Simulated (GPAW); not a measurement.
```
! title: Ballistic transport through a C5 chain between two Nb chains, from relaxation to T(E)
! method: GPAW LCAO, PAW setups; Landauer transmission from Green's functions with principal layers (ASE), zero bias (and 2 further levels or steps)
! program: GPAW 26.7.0
! settings of one run: DZP basis, PBE, grid spacing 0.2 Å, smearing width 0.1 eV, energies (-2, 2, 0.025) eV, broadening 0.0001 eV, 1×1×2 SCF mesh, 10 k-points along the leads, period 11.75 Å, temperature 300 K, bias (0.1, 0.2, 0.5, 1, 1.5, 2) V, carbon atoms 5
! cost: 6 runs, 87 min in all on 1 thread of Arm Neoverse V1, shared host (the runs of this entry)
! notes: The leads kept an estimated spacing and the cell its length, so the junction may be under some tension or compression. The geometry comes from the orbital basis, which tends to overbind, and kept the symmetry of the start, so a structure of lower symmetry may lie lower. The run had no spin polarisation, so a magnetic state, which chains and small molecules with open shells often have, wasn’t tested. The currents use the zero-bias T(E) throughout, which holds only while the bias is small against the distance to the nearest feature.
! conductance: 1.98 G₀
! transmission at the Fermi level, mean of the spins: 1.99
! thermopower: about 0 (under 1.5 μV/K)
CELL_PARAMETERS angstrom
9.00000 0.00000 0.00000
0.00000 9.00000 0.00000
0.00000 0.00000 43.84900
ATOMIC_POSITIONS crystal
Nb 0.50000 0.50000 0.02680
Nb 0.50000 0.50000 0.08039
Nb 0.50000 0.50000 0.13398
Nb 0.50000 0.50000 0.18758
Nb 0.50000 0.50000 0.24117
Nb 0.50000 0.50000 0.29476
Nb 0.50000 0.50000 0.34835
Nb 0.50000 0.50000 0.39701
C 0.50000 0.50000 0.44137
C 0.50000 0.50000 0.47064
C 0.50000 0.50000 0.49999
C 0.50000 0.50000 0.52936
C 0.50000 0.50000 0.55862
Nb 0.50000 0.50000 0.60297
Nb 0.50000 0.50000 0.65165
Nb 0.50000 0.50000 0.70524
Nb 0.50000 0.50000 0.75883
Nb 0.50000 0.50000 0.81242
Nb 0.50000 0.50000 0.86602
Nb 0.50000 0.50000 0.91961
Nb 0.50000 0.50000 0.97320
```

[Logs are printed without paths, hosts, clocks, repeated set-up lines and the standing remarks that a program may print on its own settings, such as how far it seeks lower states.]

[Hosts, paths, dates, database ids (printed as entryN), source tags and the programs' standing remarks are cut or masked in the printed files.]
